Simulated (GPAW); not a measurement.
# Screening of a field by YCl3 monolayer

Wanted: the out-of-plane polarisability of YCl3 monolayer.

Calculated with GPAW 26.7.0; GPAW, PAW setups; layer in a repeated cell with vacuum, relaxation of atoms and in-plane cell, in the first sound run; inputs show where later runs differ.

## (1) The starting structure

The cell holds 8 atoms: 6 Cl and 2 Y. Cell: a = 7.168 Å, b = 7.168 Å, c = 17.268 Å, α = 90.0°, β = 90.0°, γ = 120.0°. Vacuum lies along c.

## (2) Relaxing the atoms

The atoms are relaxed first, since the surface dipole, and with it the work function, follows the positions of the outer layers.

File run.py:

```python
import json
import numpy as np
from ase import Atoms
from ase.filters import FrechetCellFilter
from ase.optimize import BFGS
from gpaw import GPAW, PW

slab = Atoms(
    ['Cl', 'Cl', 'Cl', 'Y', 'Y', 'Cl', 'Cl', 'Cl'],
    positions=[
        [4.58720, 0.00000, 7.00000],
        [-2.29360, 3.97263, 7.00000],
        [1.29015, 2.23461, 7.00000],
        [-0.00000, 4.13816, 8.63419],
        [3.58375, 2.06908, 8.63419],
        [2.58030, 0.00000, 10.26838],
        [-1.29015, 2.23461, 10.26838],
        [2.29360, 3.97263, 10.26838]],
    cell=[[7.1675, 0.0, 0.0], [-3.58375, 6.20724, 0.0], [0.0, 0.0, 17.2684]],
    pbc=[True, True, True])

slab.calc = GPAW(mode=PW(600), xc='PBE', kpts={'size': (6, 6, 1), 'gamma': True},
                 occupations={'name': 'fermi-dirac', 'width': 0.05}, nbands='160%',
                 convergence={'density': 1e-05}, maxiter=200,
                 symmetry={'tolerance': 1e-3}, txt='slab.txt')
result = {}
# The in-plane cell is free; stress needs a cell that repeats along all three vectors
path = []
opt = BFGS(FrechetCellFilter(slab, mask=[1, 1, 0, 0, 0, 1]), maxstep=0.2)
opt.attach(lambda: path.append((slab.get_potential_energy(), slab.positions.tolist(), slab.get_forces().tolist())))
result['relaxed'] = bool(opt.run(fmax=0.02, steps=45))
result['path'] = path
result['cell'] = slab.cell.tolist()
print('in-plane lattice', slab.cell.cellpar().round(4)[[0, 1, 5]])
energy = slab.get_potential_energy()
fermi = slab.calc.get_fermi_level()
v = slab.calc.get_electrostatic_potential().mean((0, 1)) - fermi
n = slab.calc.get_pseudo_density().mean((0, 1))
L = slab.cell[2, 2]
z = np.arange(len(v)) * L / len(v)
low, high = slab.positions[:, 2].min(), slab.positions[:, 2].max()
below, above = np.interp([low - 4.8, high + 4.8], z, v)
slopes = [np.interp(x, z, np.gradient(v, z)) for x in (low - 4.8, high + 4.8)]
eps = np.array([[slab.calc.get_eigenvalues(k, s) for k in range(len(slab.calc.get_ibz_k_points()))]
                for s in range(slab.calc.get_number_of_spins())]) - fermi
top, bottom = eps[eps < 0].max(), eps[eps > 0].min()
dipole = slab.get_dipole_moment()[2]
print(f'energy {energy:.4f} eV, Fermi level {fermi:.4f} eV, dipole {dipole:.5f} e A')
print(f'potential 4.8 A off the faces, from the Fermi level: lower {below:.4f} eV, upper {above:.4f} eV')
print(f'slope of the potential there: lower {slopes[0]:.5f}, upper {slopes[1]:.5f} eV/A')
print(f'nearest levels on the mesh: {top:.4f} and {bottom:.4f} eV')
print('magnetic moment', round(slab.get_magnetic_moment(), 3))
result.update(energy=energy, fermi=fermi, dipole=dipole, below=below, above=above, slopes=slopes, edges=[top, bottom],
              z=z.tolist(), v=v.tolist(), n=n.tolist(), positions=slab.positions.tolist(),
              forces=slab.get_forces(apply_constraint=False).tolist(), moments=slab.get_magnetic_moments().tolist())
json.dump(result, open('result.json', 'w'))
```

Run with:

```bash
$ OMP_NUM_THREADS=1 OPENBLAS_NUM_THREADS=1 python run.py
```

The program printed:

```text
Step          Energy          fmax
BFGS:    0      -37.847959        1.289369
BFGS:    1      -38.018083        1.187819
BFGS:    2      -38.800821        0.298442
BFGS:    3      -38.829827        0.132243
BFGS:    4      -38.831497        0.084299
BFGS:    5      -38.831770        0.075281
BFGS:    6      -38.833321        0.060238
BFGS:    7      -38.835006        0.070021
BFGS:    8      -38.836531        0.050205
BFGS:    9      -38.837121        0.017228
in-plane lattice [  6.9582   6.9582 120.    ]
energy -38.8371 eV, Fermi level -2.7657 eV, dipole -0.00053 e A
potential 4.8 A off the faces, from the Fermi level: lower 5.5098 eV, upper 5.5105 eV
slope of the potential there: lower -0.00017, upper -0.00013 eV/A
nearest levels on the mesh: -2.8782 and 2.2589 eV
magnetic moment 0.0
```

It took 29 min on 1 thread of Arm Neoverse V1, shared host; peak memory 0.95 GiB.

This step gave:

```
dipole along the normal                    : -5.35e-4 e·Å
levels nearest the Fermi level on the mesh : -2.878, 2.259 eV from the Fermi level
```

Electrostatic potential energy of an electron (without an applied field's), less the Fermi level, planar mean against z:

```csv
z (Å),"electrostatic potential energy of an electron (without an applied field's), less the Fermi level, planar mean (eV)"
0.0,5.51
0.5,5.51
1.0,5.51
1.5,5.51
2.0,5.51
2.5,5.51
3.0,5.51
3.5,5.51
4.0,5.51
4.5,5.51
5.0,5.49
5.5,5.38
6.0,4.80
6.5,1.67
7.0,-8.70
7.5,-5.20
8.0,-2.51
8.5,-7.37
9.0,-5.11
9.5,-2.20
10.0,-9.44
10.5,-3.18
11.0,3.74
11.5,5.19
12.0,5.45
12.5,5.50
13.0,5.51
13.5,5.51
14.0,5.51
14.5,5.51
15.0,5.51
15.5,5.51
16.0,5.51
16.5,5.51
17.0,5.51
```

The pseudo valence density, planar mean oscillates, so the rows of the table below give means over windows of 1 Å about each position, cut where the curve ends. Its maxima inside the range that stand out by 2 % of the span (Å: e/Å³): 6.9: 0.339, 7.4: 0.365, 8.6: 0.447, 9.9: 0.365, 10.4: 0.339. Its minima: 7.0: 0.326, 7.9: 0.263, 9.3: 0.263, 10.2: 0.326.

The pseudo valence density, planar mean by z; means over each step:

z (Å), pseudo valence density, planar mean (e/Å³) and a bar:
```
        3      0.000 
        4      0.000 
        5      0.002 
        6      0.068 ######
        7      0.319 ############################
        8      0.316 ############################
        9      0.342 ##############################
       10      0.335 #############################
       11      0.136 ############
       12      0.006 #
       13      0.000 
       14      0.000
```

The relaxation lowered the energy of the cell by 0.989 eV (energies extrapolated to zero smearing; the optimiser's log prints free energies). The largest force left on a free atom is 0.017 eV/Å.

## (3) Plane waves, PBE

With the geometry fixed, the planar mean of the potential gives the vacuum level on each side.

This step: GPAW, PAW setups; slab in vacuum (GPAW 26.7.0).

The cell differs from the one that the last finished run ended in (c 17.268 → 16.994 Å).

File run.py:

```python
import json
import numpy as np
from ase import Atoms
from gpaw import GPAW, PW

slab = Atoms(
    ['Cl', 'Cl', 'Cl', 'Y', 'Y', 'Cl', 'Cl', 'Cl'],
    positions=[
        [4.34880, 0.00000, 7.00000],
        [-2.17440, 3.76617, 7.00000],
        [1.30472, 2.25985, 7.00000],
        [-0.00000, 4.01735, 8.49705],
        [3.47912, 2.00867, 8.49705],
        [2.60944, -0.00000, 9.99410],
        [-1.30472, 2.25985, 9.99410],
        [2.17440, 3.76617, 9.99410]],
    cell=[[6.95825, 0.0, 0.0], [-3.47912, 6.02602, 0.0], [0.0, 0.0, 16.9941]],
    pbc=[True, True, False])

slab.calc = GPAW(mode=PW(400), xc='PBE', kpts={'size': (6, 6, 1), 'gamma': True},
                 occupations={'name': 'fermi-dirac', 'width': 0.05}, nbands='160%',
                 convergence={'density': 1e-05}, maxiter=200,
                 poissonsolver={'dipolelayer': 'xy'},
                 symmetry={'tolerance': 1e-3}, txt='slab.txt')
result = {}
energy = slab.get_potential_energy()
fermi = slab.calc.get_fermi_level()
v = slab.calc.get_electrostatic_potential().mean((0, 1)) - fermi
n = slab.calc.get_pseudo_density().mean((0, 1))
L = slab.cell[2, 2]
z = np.arange(len(v)) * L / len(v)
low, high = slab.positions[:, 2].min(), slab.positions[:, 2].max()
below, above = np.interp([low - 4.8, high + 4.8], z, v)
slopes = [np.interp(x, z, np.gradient(v, z)) for x in (low - 4.8, high + 4.8)]
eps = np.array([[slab.calc.get_eigenvalues(k, s) for k in range(len(slab.calc.get_ibz_k_points()))]
                for s in range(slab.calc.get_number_of_spins())]) - fermi
top, bottom = eps[eps < 0].max(), eps[eps > 0].min()
dipole = slab.get_dipole_moment()[2]
print(f'energy {energy:.4f} eV, Fermi level {fermi:.4f} eV, dipole {dipole:.5f} e A')
print(f'potential 4.8 A off the faces, from the Fermi level: lower {below:.4f} eV, upper {above:.4f} eV')
print(f'slope of the potential there: lower {slopes[0]:.5f}, upper {slopes[1]:.5f} eV/A')
print(f'nearest levels on the mesh: {top:.4f} and {bottom:.4f} eV')
print('magnetic moment', round(slab.get_magnetic_moment(), 3))
result.update(energy=energy, fermi=fermi, dipole=dipole, below=below, above=above, slopes=slopes, edges=[top, bottom],
              z=z.tolist(), v=v.tolist(), n=n.tolist(), positions=slab.positions.tolist(),
              forces=slab.get_forces(apply_constraint=False).tolist(), moments=slab.get_magnetic_moments().tolist())
json.dump(result, open('result.json', 'w'))
```

The program printed:

```text
energy -38.6235 eV, Fermi level -2.9995 eV, dipole 0.00006 e A
potential 4.8 A off the faces, from the Fermi level: lower 5.7884 eV, upper 5.7884 eV
slope of the potential there: lower -0.00005, upper 0.00005 eV/A
nearest levels on the mesh: -2.6013 and 2.5362 eV
magnetic moment 0.0
```

Wall time 1.8 min (1 thread); peak memory 0.41 GiB.

Numbers from this step:

* dipole along the normal: 6.35e-5 e·Å
* levels nearest the Fermi level on the mesh: -2.601, 2.536 eV from the Fermi level
* upper work function: 5.788 eV
* lower work function: 5.788 eV
* upper ionisation energy: 8.390 eV

Electrostatic potential energy of an electron (without an applied field's), less the Fermi level, planar mean against z:

```csv
z (Å),"electrostatic potential energy of an electron (without an applied field's), less the Fermi level, planar mean (eV)"
0,5.79
1,5.79
2,5.79
3,5.79
4,5.79
5,5.75
6,4.64
7,-10.0
8,-3.38
9,-3.32
10,-9.99
11,4.67
12,5.75
13,5.79
14,5.79
15,5.79
16,5.79
```

The pseudo valence density, planar mean oscillates, so the rows of the table below give means over windows of 1 Å about each position, cut where the curve ends. Its maxima inside the range that stand out by 2 % of the span (Å: e/Å³): 6.8: 0.338, 7.2: 0.361, 8.5: 0.446, 9.8: 0.361, 10.2: 0.338. Its minima: 7.0: 0.325, 7.9: 0.260, 9.1: 0.260, 10.0: 0.325.

The pseudo valence density, planar mean by z; means over each step:

```csv
z (Å),"pseudo valence density, planar mean (e/Å³)"
3,4.8e-6
4,1.4e-4
5,0.00395
6,0.102
7,0.330
8,0.328
9,0.328
10,0.330
11,0.100
12,0.00389
13,1.3e-4
14,4.7e-6
```

The layer is gapped, so the Fermi level lies somewhere inside the gap, set by smearing and numerics, and these work functions are no property of the material; the band edges below the vacuum level are. The potential is flat to 4.6e-5 eV/Å where it is read, so the vacuum is wide enough.

## (4) Field on

A uniform field along the normal polarises the slab; the atoms stay fixed, so this is the electronic response alone.

run.py: that of step 3 with these lines changed.

```diff
@@ -4,2 +4,3 @@
 from gpaw import GPAW, PW
+from gpaw.external import ConstantElectricField
 
@@ -23,2 +24,3 @@
                  poissonsolver={'dipolelayer': 'xy'},
+                 external=ConstantElectricField(-0.2, [0, 0, 1]),
                  symmetry={'tolerance': 1e-3}, txt='slab.txt')
```

The program printed:

```text
energy -38.6411 eV, Fermi level -3.2057 eV, dipole -0.17635 e A
potential 4.8 A off the faces, from the Fermi level: lower 5.6146 eV, upper 6.3757 eV
slope of the potential there: lower -0.00004, upper 0.00006 eV/A
nearest levels on the mesh: -2.3818 and 2.7412 eV
magnetic moment 0.0
```

It took 5 min on 1 thread; peak memory 0.62 GiB.

This step gave:

```yaml
dipole_along_the_normal: -0.1764 e·Å
levels_nearest_the_fermi_level_on_the_mesh: -2.382, 2.741 eV from the Fermi level
potential_below_the_slab_the_applied_field_s_own_ramp_left_out: 5.615 eV from the Fermi level
potential_above_the_slab_the_applied_field_s_own_ramp_left_out: 6.376 eV from the Fermi level
```

Electrostatic potential energy of an electron (without an applied field's), less the Fermi level, planar mean against z:

```csv
z (Å),"electrostatic potential energy of an electron (without an applied field's), less the Fermi level, planar mean (eV)"
0,6.00
1,5.61
2,5.61
3,5.61
4,5.61
5,5.58
6,4.50
7,-10.1
8,-3.25
9,-3.05
10,-9.56
11,5.22
12,6.34
13,6.37
14,6.38
15,6.38
16,6.38
```

Force by atom:

```csv
atom,x (eV/Å),y (eV/Å),z (eV/Å),size
Cl1,-0.007,0.000,0.042,0.043
Cl2,0.003,-0.006,0.042,0.043
Cl3,0.003,0.006,0.042,0.043
Y4,0.000,0.000,-0.191,0.191
Y5,0.000,0.000,-0.191,0.191
Cl6,-0.031,0.000,0.084,0.090
Cl7,0.015,-0.027,0.084,0.090
Cl8,0.015,0.027,0.084,0.090
```

The dipole is now -0.176 e Å, against 6.4e-5 in the run without a field.

## (5) In a field

run.py: that of step 4 with these lines changed.

```diff
@@ -24,3 +24,3 @@
                  poissonsolver={'dipolelayer': 'xy'},
-                 external=ConstantElectricField(-0.2, [0, 0, 1]),
+                 external=ConstantElectricField(-0.1, [0, 0, 1]),
                  symmetry={'tolerance': 1e-3}, txt='slab.txt')
```

The program printed:

```text
energy -38.6279 eV, Fermi level -3.2609 eV, dipole -0.08816 e A
potential 4.8 A off the faces, from the Fermi level: lower 5.8598 eV, upper 6.2403 eV
slope of the potential there: lower -0.00004, upper 0.00005 eV/A
nearest levels on the mesh: -2.3365 and 2.7973 eV
magnetic moment 0.0
```

The job ended after 5 min (1 thread; peak memory 0.62 GiB).

This step gave:

| Item | Value |
| --- | --- |
| dipole along the normal | -0.08816 e·Å |
| levels nearest the Fermi level on the mesh | -2.337, 2.797 eV from the Fermi level |
| potential below the slab, the applied field's own ramp left out | 5.860 eV from the Fermi level |
| potential above the slab, the applied field's own ramp left out | 6.240 eV from the Fermi level |

Table of electrostatic potential energy of an electron (without an applied field's), less the Fermi level, planar mean by z:

z (Å), electrostatic potential energy of an electron (without an applied field's), less the Fermi level, planar mean (eV) and a bar from the least value:
```
      0.0       6.05 ##############################
      0.5       5.86 #############################
      1.0       5.86 #############################
      1.5       5.86 #############################
      2.0       5.86 #############################
      2.5       5.86 #############################
      3.0       5.86 #############################
      3.5       5.86 #############################
      4.0       5.86 #############################
      4.5       5.85 #############################
      5.0       5.82 #############################
      5.5       5.66 #############################
      6.0       4.73 ###########################
      6.5      -0.04 ##################
      7.0      -9.89 
      7.5      -2.76 #############
      8.0      -3.16 #############
      8.5      -7.31 #####
      9.0      -3.03 #############
      9.5      -2.69 #############
     10.0      -9.62 #
     10.5       0.37 ###################
     11.0       5.10 ############################
     11.5       6.03 ##############################
     12.0       6.20 ##############################
     12.5       6.23 ##############################
     13.0       6.24 ##############################
     13.5       6.24 ##############################
     14.0       6.24 ##############################
     14.5       6.24 ##############################
     15.0       6.24 ##############################
     15.5       6.24 ##############################
     16.0       6.24 ##############################
     16.5       6.24 ##############################
```

Force by atom:

```csv
atom,x (eV/Å),y (eV/Å),z (eV/Å),size
Cl1,0.0027,0.0000,0.0103,0.0107
Cl2,-0.0014,0.0024,0.0103,0.0107
Cl3,-0.0013,-0.0024,0.0103,0.0107
Y4,0.0000,0.0000,-0.0955,0.0955
Y5,0.0000,0.0000,-0.0955,0.0955
Cl6,-0.0210,0.0000,0.0526,0.0567
Cl7,0.0104,-0.0182,0.0526,0.0566
Cl8,0.0105,0.0182,0.0526,0.0567
```

The dipole is now -0.0882 e Å, against 6.4e-5 in the run without a field.

## (6) Field on

run.py: that of step 5 with these lines changed.

```diff
@@ -24,3 +24,3 @@
                  poissonsolver={'dipolelayer': 'xy'},
-                 external=ConstantElectricField(-0.1, [0, 0, 1]),
+                 external=ConstantElectricField(-0.05, [0, 0, 1]),
                  symmetry={'tolerance': 1e-3}, txt='slab.txt')
```

The program printed:

```text
energy -38.6246 eV, Fermi level -3.2811 eV, dipole -0.04407 e A
potential 4.8 A off the faces, from the Fermi level: lower 5.9750 eV, upper 6.1653 eV
slope of the potential there: lower -0.00004, upper 0.00005 eV/A
nearest levels on the mesh: -2.3188 and 2.8177 eV
magnetic moment 0.0
```

Run time: 5 min. Hardware: 1 thread; peak memory 0.62 GiB.

(Continued in part 2 of 2.)

[Logs are printed without paths, hosts, clocks, repeated set-up lines and the standing remarks that a program may print on its own settings, such as how far it seeks lower states.]

[Hosts, paths, dates, database ids (printed as entryN), source tags and the programs' standing remarks are cut or masked in the printed files.]
